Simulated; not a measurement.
## The 1T-SnSSe monolayer between two gates

Wanted: Fermi level and gate voltage of the 1T-SnSSe monolayer as it is charged.

Method: plane-wave DFT, PBE-D3(BJ), built-in PAW.

## (1) Set-up

The cell holds 3 atoms: 1 Se, 1 Sn and 1 S. Its edges and angles: a = 3.785 Å, b = 3.785 Å, c = 35.048 Å, α = 90.0°, β = 90.0°, γ = 120.0°. Vacuum lies along c.

As a file:

```cif
data_structure
_symmetry_space_group_name_H-M 'P 1'
_symmetry_Int_Tables_number 1
_cell_length_a 3.7850
_cell_length_b 3.7850
_cell_length_c 35.0479
_cell_angle_alpha 90.000
_cell_angle_beta 90.000
_cell_angle_gamma 120.000
_cell_volume 434.83
loop_
_atom_site_label
_atom_site_type_symbol
_atom_site_fract_x
_atom_site_fract_y
_atom_site_fract_z
_atom_site_occupancy
Se1 Se 0.66667 0.33333 0.47078 1
Sn2 Sn 0.00000 0.00000 0.50370 1
S3 S 0.33333 0.66667 0.52922 1
```

## (2) Relaxation

The starting cell is a guess, so the in-plane lattice and the atoms are relaxed first, with the slab cut off from its images along the normal.

The input, input.yaml:

```yaml
crystal:
  lattice:
    - [3.785, 0.0, 0.0]
    - [-1.8925, 3.2779061533, 0.0]
    - [0.0, 0.0, 35.0478710193]
  atoms:
    - { symbol: Se, position: [0.6666666667, 0.3333333333, 0.4707846588] }
    - { symbol: Sn, position: [0.0, 0.0, 0.5036951836] }
    - { symbol: S, position: [0.3333333333, 0.6666666667, 0.5292153412] }
  periodic: [true, true, false]
kpoints:
  mp_grid: { grid: [12, 12, 1] }
hamiltonian:
  xc: pbe
  dispersion: d3bj
scf:
  occupations: { method: fermi_dirac, width: 0.05 }
  convergence: { dr2_threshold: 1.0e-09 }
relax:
  f_tol: 0.004
  max_steps: 90
  cell: {}
output:
  write_potential: true
  write_density: true
  volumetric_format: npy
```

Launch:

```console
> dft run input.yaml --threads 4 --pin off --max-ram 6144MiB --backend cpu --events-out ev --progress --plain --runs-dir out
```

Numbers of over 12 decimals in the logs are rounded to 6 here.

The program printed:

```text
Warning: relax.cell: scf.convergence.dr2_threshold = 1e-9 eV is looser than the 2.06681038817e-10 eV advised for a relaxation that steers and ends on the stress (1e-10 eV for each atom of the cell: 3, times the square of relax.cell.stress_2d_tol = 0.05 N/m over 12.0 Å (the atoms' height at the walk's start and 5 Å past either face), 4.150e-2 GPa, over a crystal's default 0.05). What an SCF threshold leaves in a stress goes as its square root, and in the free energy as the threshold itself, and one threshold admits the most on a small cell: [figures from the program's tests cut] Set scf.convergence.dr2_threshold to 2.06681038817e-10 eV or tighter. [rest of the remark cut]
Engine: dft, x86_64-unknown-linux-gnu
Pseudopotentials: kind: paw
Pseudopotential: Se, paw, valence charge 16, recommended cutoff 420 eV (normal), Se.paw
Pseudopotential: Sn, paw, valence charge 14, recommended cutoff 420 eV (normal), Sn.paw
Pseudopotential: S, paw, valence charge 6, recommended cutoff 420 eV (normal), S.paw
Functional definition: PBE
  parameter kappa = 0.804
  parameter beta = 0.066725
  exchange = pbe_x(kappa = kappa, mu = beta*pi^2/3)
  correlation = pbe_c(beta = beta)
Crystal: 3 atoms, lattice volume = 434.835 Å³
Basis set: ecut = 420 eV, 8565 PW (Γ), exchange–correlation on 54×54×480 points (8 copies of the dense FFT grid, shifted against one another)
Bands: 22, of which v1, the nominal top of the filled ones, is band 18 counted from 1 (17 counted from 0)
Symmetry: 6 space group operations
Space group: P3m1 (ITA 156), of the structure as read, at distance tolerance 7.6e-5 Å
k-points: 19 of 144 (time reversal used)
Non-local potential: Se, projectors of the file, l = 0: 2, l = 1: 2, l = 2: 3, l = 3: 1
Non-local potential: Sn, projectors of the file, l = 0: 2, l = 1: 2, l = 2: 2, l = 3: 2
Non-local potential: S, projectors of the file, l = 0: 2, l = 1: 2, l = 2: 2
PAW form: soft (Blöchl's): semilocal exchange-correlation on the pseudo side does not see the compensation charge
PAW one-centre angular grid: Se, 590 points (default); XC on 64 Gauss nodes
PAW one-centre angular grid: Sn, 590 points (default); XC on 64 Gauss nodes
PAW one-centre angular grid: S, 110 points (default); XC on 64 Gauss nodes
Initial density: superposition of atomic densities (neutral atoms: chi_scale 0, normalization atom), corrected by the library's trained network
Initial wavefunctions: pseudopotential atomic-orbital guess
Functional: x = pbe(κ = 0.804, μ = 0.219515), c = pbe(β = 0.066725)
SCF iter   1: F=—  HF=-12394.465400 eV  |F-HF|=—  |Δ(HF+E_count)|=         —  Δρ=1.80e-3  dr2=3.04e-2  ethr=1.77e-3  ⟨swp⟩=16.0  Hψ=3690  notcnv=0
preconditioner: auto → Resta (q_TF=auto, 1.801 Å⁻¹)  ε∞=1.4  [insulator: Δε(μ)=1.256 eV  Ē_g=10.665 eV  σ=0.050 eV  W_gap=1.00  n_scr=20 (ndim 8)  ℏωp=7.1 eV  f_vac=0.825  D(μ)=0.00/eV (n_scr^D=0)  ε∞_Penn≈1.4  vacuum switching on, ρ_ref=8.2e-3 e/Å³]
SCF iter   2: F=—  HF=-12394.457513 eV  |F-HF|=—  |Δ(HF+E_count)|=   7.89e-3  Δρ=6.89e-4  dr2=1.06e-2  ethr=8.44e-5  ⟨swp⟩=4.5  Hψ=1161  notcnv=0
SCF iter   3: F=—  HF=-12394.456704 eV  |F-HF|=—  |Δ(HF+E_count)|=   8.10e-4  Δρ=3.97e-4  dr2=4.27e-3  ethr=2.94e-5  ⟨swp⟩=3.7  Hψ=751  notcnv=0
SCF iter   4: F=—  HF=-12394.456332 eV  |F-HF|=—  |Δ(HF+E_count)|=   3.71e-4  Δρ=2.06e-4  dr2=5.28e-4  ethr=1.19e-5  ⟨swp⟩=2.3  Hψ=529  notcnv=0
SCF iter   5: F=—  HF=-12394.456473 eV  |F-HF|=—  |Δ(HF+E_count)|=   1.41e-4  Δρ=6.06e-5  dr2=3.19e-5  ethr=1.47e-6  ⟨swp⟩=3.6  Hψ=743  notcnv=0
SCF iter   6: F=—  HF=-12394.456512 eV  |F-HF|=—  |Δ(HF+E_count)|=   3.85e-5  Δρ=1.48e-5  dr2=8.25e-7  ethr=8.86e-8  ⟨swp⟩=3.5  Hψ=898  notcnv=0
SCF iter   7: F=—  HF=-12394.456540 eV  |F-HF|=—  |Δ(HF+E_count)|=   2.82e-5  Δρ=3.72e-6  dr2=9.42e-8  ethr=2.29e-9  ⟨swp⟩=3.5  Hψ=1006  notcnv=0
SCF iter   8: F=—  HF=-12394.456540 eV  |F-HF|=—  |Δ(HF+E_count)|=   2.43e-8  Δρ=1.19e-6  dr2=6.07e-9  ethr=2.62e-10  ⟨swp⟩=2.8  Hψ=869  notcnv=0
SCF iter   9: F=-12394.456540 eV  HF=-12394.456540 eV  |F-HF|=1.49e-9  |Δ(HF+E_count)|=   4.29e-9  Δρ=2.38e-7  dr2=1.98e-10  ethr=2.78e-12  ⟨swp⟩=14.0  Hψ=3617  notcnv=0
SCF 1 converged in 9 iterations: F = -12394.456540 eV  dr2 = 1.98e-10
  greatest PAW one-centre occupation: 1.000 electrons in one spin orbital (limit 2), on the Se atom at site 0 (counted from 0), in its partial waves of l = 2
relax step   1: F+E_penalty+E_count = -12394.45653991 eV  Δ(F+E_penalty+E_count) = +0.000e0 eV  max|allowed force component| = 5.180e0 eV/Å  Δτ_max = 0.0000 Å  P = +18.296 N/m  Ω = 434.835 Å³  fix = [c, alpha, beta]  reactions: c +0.000 N/m  (9 SCF iters, accepted)
Crystal: 3 atoms, lattice volume = 442.244 Å³
Basis set: ecut = 420 eV, 8613 PW (Γ), exchange–correlation on 54×54×480 points (8 copies of the dense FFT grid, shifted against one another)
Initial density: handed on by an earlier stage of this run
Initial wavefunctions: those handed on with the density
iter 1 solved again at ethr=3.17e-4 eV; its pass at ethr=3.10e-3 eV (dr2=1.14e-1 eV) is discarded
SCF iter   1: F=—  HF=-12396.182875 eV  |F-HF|=—  |Δ(HF+E_count)|=         —  Δρ=4.29e-3  dr2=1.12e-1  ethr=3.17e-4  ⟨swp⟩=2.2  Hψ=3566  notcnv=0
preconditioner: auto → Resta (q_TF=auto, 1.796 Å⁻¹)  ε∞=1.5  [insulator: Δε(μ)=1.499 eV  Ē_g=10.137 eV  σ=0.050 eV  W_gap=1.00  n_scr=20 (ndim 8)  ℏωp=7.1 eV  f_vac=0.818  D(μ)=0.00/eV (n_scr^D=0)  ε∞_Penn≈1.5  vacuum switching on, ρ_ref=7.5e-3 e/Å³]
SCF iter   2: F=—  HF=-12396.160598 eV  |F-HF|=—  |Δ(HF+E_count)|=   2.23e-2  Δρ=2.12e-3  dr2=3.03e-2  ethr=3.11e-4  ⟨swp⟩=4.3  Hψ=792  notcnv=0
SCF iter   3: F=—  HF=-12396.160079 eV  |F-HF|=—  |Δ(HF+E_count)|=   5.19e-4  Δρ=1.29e-3  dr2=2.94e-2  ethr=8.42e-5  ⟨swp⟩=4.1  Hψ=870  notcnv=0
SCF iter   4: F=—  HF=-12396.156387 eV  |F-HF|=—  |Δ(HF+E_count)|=   3.69e-3  Δρ=7.05e-4  dr2=1.66e-3  ethr=8.15e-5  ⟨swp⟩=3.2  Hψ=742  notcnv=0
SCF iter   5: F=—  HF=-12396.156427 eV  |F-HF|=—  |Δ(HF+E_count)|=   3.99e-5  Δρ=1.41e-4  dr2=6.04e-5  ethr=4.61e-6  ⟨swp⟩=3.3  Hψ=828  notcnv=0
SCF iter   6: F=—  HF=-12396.156410 eV  |F-HF|=—  |Δ(HF+E_count)|=   1.64e-5  Δρ=4.02e-5  dr2=4.36e-6  ethr=1.68e-7  ⟨swp⟩=2.9  Hψ=820  notcnv=0
SCF iter   7: F=—  HF=-12396.156416 eV  |F-HF|=—  |Δ(HF+E_count)|=   5.80e-6  Δρ=8.20e-6  dr2=1.26e-7  ethr=1.21e-8  ⟨swp⟩=3.1  Hψ=812  notcnv=0
SCF iter   8: F=—  HF=-12396.156436 eV  |F-HF|=—  |Δ(HF+E_count)|=   1.96e-5  Δρ=2.22e-6  dr2=1.38e-8  ethr=3.50e-10  ⟨swp⟩=3.0  Hψ=879  notcnv=0
SCF iter   9: F=—  HF=-12396.156436 eV  |F-HF|=—  |Δ(HF+E_count)|=   1.74e-8  Δρ=5.82e-7  dr2=1.27e-9  ethr=3.84e-11  ⟨swp⟩=3.1  Hψ=837  notcnv=0
[...]
SCF iter   5: F=—  HF=-12396.932614 eV  |F-HF|=—  |Δ(HF+E_count)|=   2.09e-4  Δρ=1.33e-4  dr2=9.16e-5  ethr=3.46e-6  ⟨swp⟩=3.6  Hψ=802  notcnv=0
SCF iter   6: F=—  HF=-12396.932578 eV  |F-HF|=—  |Δ(HF+E_count)|=   3.65e-5  Δρ=4.37e-5  dr2=6.52e-6  ethr=2.55e-7  ⟨swp⟩=3.1  Hψ=802  notcnv=0
SCF iter   7: F=—  HF=-12396.932581 eV  |F-HF|=—  |Δ(HF+E_count)|=   3.44e-6  Δρ=7.16e-6  dr2=2.39e-7  ethr=1.81e-8  ⟨swp⟩=3.4  Hψ=899  notcnv=0
SCF iter   8: F=—  HF=-12396.932604 eV  |F-HF|=—  |Δ(HF+E_count)|=   2.28e-5  Δρ=2.97e-6  dr2=3.50e-8  ethr=6.64e-10  ⟨swp⟩=3.0  Hψ=877  notcnv=0
SCF iter   9: F=—  HF=-12396.932604 eV  |F-HF|=—  |Δ(HF+E_count)|=   3.71e-8  Δρ=5.88e-7  dr2=1.75e-9  ethr=9.73e-11  ⟨swp⟩=4.0  Hψ=979  notcnv=0
SCF iter  10: F=-12396.932604 eV  HF=-12396.932604 eV  |F-HF|=2.84e-10  |Δ(HF+E_count)|=   1.15e-9  Δρ=1.71e-7  dr2=3.13e-10  ethr=2.78e-12  ⟨swp⟩=11.2  Hψ=2919  notcnv=0
SCF 3 converged in 10 iterations: F = -12396.932604 eV  dr2 = 3.13e-10
relax step   3: F+E_penalty+E_count = -12396.93260383 eV  Δ(F+E_penalty+E_count) = -7.762e-1 eV  max|allowed force component| = 1.357e0 eV/Å  Δτ_max = 0.1947 Å  P = +1.190 N/m  Ω = 441.005 Å³  energy of the carried Pulay correction = -4.609e-4 eV  fix = [c, alpha, beta]  reactions: c +0.000 N/m  (10 SCF iters, accepted)
[...]
relax step   4: F+E_penalty+E_count = -12397.06380742 eV  Δ(F+E_penalty+E_count) = -1.312e-1 eV  max|allowed force component| = 8.175e-1 eV/Å  Δτ_max = 0.2000 Å  P = -1.467 N/m  Ω = 433.549 Å³  energy of the carried Pulay correction = +9.682e-5 eV  fix = [c, alpha, beta]  reactions: c -0.000 N/m  (10 SCF iters, accepted)
[...]
relax step   5: F+E_penalty+E_count = -12397.10620382 eV  Δ(F+E_penalty+E_count) = -4.240e-2 eV  max|allowed force component| = 1.587e-1 eV/Å  Δτ_max = 0.0580 Å  P = -0.609 N/m  Ω = 431.604 Å³  energy of the carried Pulay correction = +2.439e-4 eV  fix = [c, alpha, beta]  reactions: c -0.000 N/m  (9 SCF iters, accepted)
[...]
relax step   6: F+E_penalty+E_count = -12397.10979550 eV  Δ(F+E_penalty+E_count) = -3.592e-3 eV  max|allowed force component| = 2.415e-2 eV/Å  Δτ_max = 0.0067 Å  P = -0.169 N/m  Ω = 427.930 Å³  energy of the carried Pulay correction = +5.236e-4 eV  fix = [c, alpha, beta]  reactions: c -0.000 N/m  (9 SCF iters, accepted)
[...]
relax step   7: F+E_penalty+E_count = -12397.11031009 eV  Δ(F+E_penalty+E_count) = -5.146e-4 eV  max|allowed force component| = 1.671e-2 eV/Å  Δτ_max = 0.0040 Å  P = -0.021 N/m  Ω = 426.170 Å³  energy of the carried Pulay correction = +6.583e-4 eV  fix = [c, alpha, beta]  reactions: c -0.000 N/m  (7 SCF iters, accepted)
[...]
relax step   8: F+E_penalty+E_count = -12397.11034475 eV  Δ(F+E_penalty+E_count) = -3.466e-5 eV  max|allowed force component| = 3.839e-4 eV/Å  Δτ_max = 0.0010 Å  P = -0.002 N/m  Ω = 425.920 Å³  energy of the carried Pulay correction = +6.775e-4 eV  fix = [c, alpha, beta]  reactions: c -0.000 N/m  (6 SCF iters, accepted)
Initial wavefunctions: pseudopotential atomic-orbital guess (no wavefunctions were taken with the density)
iter 1 solved again at ethr=4.48e-7 eV; its pass at ethr=3.10e-3 eV (dr2=1.61e-4 eV) is discarded
SCF iter   1: F=—  HF=-12397.110005 eV  |F-HF|=—  |Δ(HF+E_count)|=         —  Δρ=8.26e-6  dr2=4.67e-8  ethr=4.48e-7  ⟨swp⟩=5.5  Hψ=4978  notcnv=0
eigensolver tolerance schedule: the retry pair's looser diagonalisation over-reported the residual by 3453.52 of it (diagonalisation noise at 1.00 of the residual, at the tolerance the schedule requests for it); recorded, not acted on — ethr = c·dr2/N_el stays at c = 1.0e-1
preconditioner: auto → Resta (q_TF=auto, 1.807 Å⁻¹)  ε∞=1.6  [insulator: Δε(μ)=0.932 eV  Ē_g=9.495 eV  σ=0.050 eV  W_gap=1.00  n_scr=20 (ndim 8)  ℏωp=7.2 eV  f_vac=0.802  D(μ)=0.00/eV (n_scr^D=0)  ε∞_Penn≈1.6  vacuum switching on, ρ_ref=6.5e-3 e/Å³]
SCF iter   2: F=—  HF=-12397.110001 eV  |F-HF|=—  |Δ(HF+E_count)|=   3.67e-6  Δρ=4.18e-6  dr2=1.51e-8  ethr=1.30e-10  ⟨swp⟩=5.0  Hψ=1373  notcnv=0
SCF iter   3: F=—  HF=-12397.110001 eV  |F-HF|=—  |Δ(HF+E_count)|=   4.08e-8  Δρ=1.51e-6  dr2=4.40e-8  ethr=4.19e-11  ⟨swp⟩=3.1  Hψ=793  notcnv=0
SCF iter   4: F=—  HF=-12397.110001 eV  |F-HF|=—  |Δ(HF+E_count)|=   2.70e-9  Δρ=8.93e-7  dr2=1.46e-8  ethr=4.19e-11  ⟨swp⟩=2.6  Hψ=576  notcnv=0
SCF iter   5: F=-12397.110001 eV  HF=-12397.110001 eV  |F-HF|=7.08e-10  |Δ(HF+E_count)|=  8.91e-10  Δρ=4.30e-7  dr2=2.47e-10  ethr=2.78e-12  ⟨swp⟩=14.6  Hψ=3734  notcnv=0
SCF 9 converged in 5 iterations: F = -12397.110001 eV  dr2 = 2.47e-10
relax step   9: F+E_penalty+E_count = -12397.11000135 eV  Δ(F+E_penalty+E_count) = +3.434e-4 eV  max|allowed force component| = 4.085e-4 eV/Å  Δτ_max = 0.0000 Å  P = -0.023 N/m  Ω = 425.920 Å³  fix = [c, alpha, beta]  reactions: c -0.000 N/m  stress off target by 2.34e-2 N/m on what of the cell is left free  SCF on the basis re-selected at this cell (its energy is not comparable with the rows above)  (5 SCF iters)
basis re-selected at this cell: Δ(F+E_penalty+E_count) = +3.434e-4 eV, ΔP = -0.021 N/m vs the last step (what re-selecting the basis moved, of the pressure what is left beyond the Pulay correction that the steps carried, after the strain that the cell walked since its last selection, with what the two solves' SCF thresholds leave and, on support functions, any second-order correction that the steps lacked; it is no m [...]
SCF converged after 5 iterations
Free energy (F): -12397.110001 eV
Harris-Foulkes:  -12397.110001 eV  (|F-HF|=7.08e-10)
Internal energy: -12397.109994 eV  (E = F + TS)
E sigma→0 (E₀):  -12397.109998 eV
Entropy (-TS):   -0.000007 eV (-0.002 meV/atom)
Fermi energy:    -5.661975 eV
--- Per-component energies (eV) ---
  E_band       = -979.636213
  E_kinetic    = 411.825544
  E_local      = -74271.636823  (includes V_loc(G=0)·N_el)
  E_nonlocal   = -597.863889
  E_hartree    = 36953.590864
  E_xc         = -581.771308
  E_vxc        = -279.336840  (∫ρ·V_xc dr)
  E_paw        = -6653.420010  (= ΣΔE_a)
  E_vpaw       = -149.806190  (= ΣTr[D̂ρ^β])
  E_aug_tail   = -0.000597  (compensation charges beyond the density's cutoff)
  E_ewald      = 32342.892459
  E_disp       = -0.726233  (pairwise vdW)
  E_smearing   = -0.000007  (= −TS)
  E_closure    = 0.000000  (closes the sum)
  Σ components = -12397.110001   (vs F -12397.110001, Δ=0.00e0)
--- Forces (eV/Å), atoms counted from 1 ---
  atom   1  Se     0.00000000     0.00000000    -0.00031076
  atom   2  Sn    -0.00000000     0.00000000     0.00040878
  atom   3  S      0.00000000    -0.00000000    -0.00009710
  max |Σ_I F_I| component: 9.22e-7 eV/Å
--- 2D stress c σ (N/m, compression-positive) ---
       -0.023413       0.000000       0.000000
        0.000000      -0.023413       0.000000
        0.000000       0.000000      -0.000000
  P = ½ c Tr σ = -0.0234 N/m
--- Band table (eV; the first three rows and the last of 19) ---
  k-point 0: bands = [... 14 lower, -7.0830, -7.0830, -6.1492, -6.1492, -4.4180, -2.8284, -1.3191, -1.3191]
  k-point 1: bands = [... 14 lower, -7.3386, -7.2347, -6.6019, -6.1625, -4.0815, -2.3994, -1.4843, -1.1534]
  k-point 2: bands = [... 14 lower, -7.5856, -7.4540, -7.2103, -6.2301, -3.8155, -2.0886, -1.0509, -0.7649]
  k-point 18: bands = [... 14 lower, -9.8253, -9.5502, -7.1941, -7.0446, -4.1649, -0.7555, -0.6485, 0.6047]
  the weakly bound empty levels are not read free of the cell's end (no_gap_told)
--- Relaxed structure (8 steps of the walk, 8 accepted, 1 SCFs on fresh bases) ---
  F+E_penalty+E_count = -12397.11000135 eV   max|allowed force component| = 4.085e-4 eV/Å   (the final SCF, on the basis selected at the relaxed cell)
  cell:  # Å, volume = 425.9198 Å³
    - [3.746000, -2.8865903803555397e-18, 0]
    - [-1.873000, 3.244131, 0]
    - [0, 0, 35.0478710193]
  atoms:
    - { symbol: Se, position: [0.666667, 0.333333, 0.456495] }
    - { symbol: Sn, position: [6.619520960707827e-19, 0, 0.502729] }
    - { symbol: S, position: [0.333333, 0.666667, 0.544471] }
```

The job ended after 27 s (4 threads of AMD EPYC 9R14 (Zen 4), shared host; peak memory 0.85 GiB).

Step by step:

| step | energy less that of the first step (eV) | largest force component (eV/Å) | volume (Å³) |
| --- | --- | --- | --- |
| 1 | 0.0000 | 5.1798 | 434.83 |
| 2 | -1.6999 | 3.3378 | 442.24 |
| 3 | -2.4761 | 1.3570 | 441.00 |
| 4 | -2.6073 | 0.8175 | 433.55 |
| 5 | -2.6497 | 0.1587 | 431.60 |
| 6 | -2.6533 | 0.0241 | 427.93 |
| 7 | -2.6538 | 0.0167 | 426.17 |
| 8 | -2.6538 | 0.0004 | 425.92 |
| 9* | -2.6535 | 0.0004 | 425.92 |

Relaxation steps marked * repeat the geometry before them on a plane-wave basis chosen anew for their cell, so energy and pressure can jump there.

Forces are held to the 6 operations that the run works with; a distortion that breaks them can't arise in this run.

```csv
cell as run,before,after,change
a (Å),3.785,3.746,-1.0 %
b (Å),3.785,3.746,-1.0 %
```

The atoms that moved most (Å, along periodic axes as changes of fractional coordinates times the final cell, across vacuum about the mean position):

| atom | dx | dy | dz | length |
| --- | --- | --- | --- | --- |
| S3 | 0.000 | 0.000 | 0.535 | 0.535 |
| Se1 | 0.000 | 0.000 | -0.501 | 0.501 |
| Sn2 | 0.000 | 0.000 | -0.034 | 0.034 |

The relaxed structure:

```cif
data_structure
_symmetry_space_group_name_H-M 'P 1'
_symmetry_Int_Tables_number 1
_cell_length_a 3.7460
_cell_length_b 3.7460
_cell_length_c 35.0479
_cell_angle_alpha 90.000
_cell_angle_beta 90.000
_cell_angle_gamma 120.000
_cell_volume 425.92
loop_
_atom_site_label
_atom_site_type_symbol
_atom_site_fract_x
_atom_site_fract_y
_atom_site_fract_z
_atom_site_occupancy
Se1 Se 0.66667 0.33333 0.45650 1
Sn2 Sn 0.00000 0.00000 0.50273 1
S3 S 0.33333 0.66667 0.54447 1
```

The lattice constant a goes from 3.785 to 3.746 Å.

(Part 1 of 4 ends here.)

[Logs are printed without paths, hosts, clocks, repeated set-up lines and the standing remarks that a program may print on its own settings, such as how far it seeks lower states.]

[Hosts, paths, dates, database ids (printed as entryN), source tags and the programs' standing remarks are cut or masked in the printed files.]

[Maps of the electrostatic potential energy from the program leave out the sawtooth potential of an applied field or a dipole correction, so their vacuum need not be flat; planar profiles and work functions include it.]
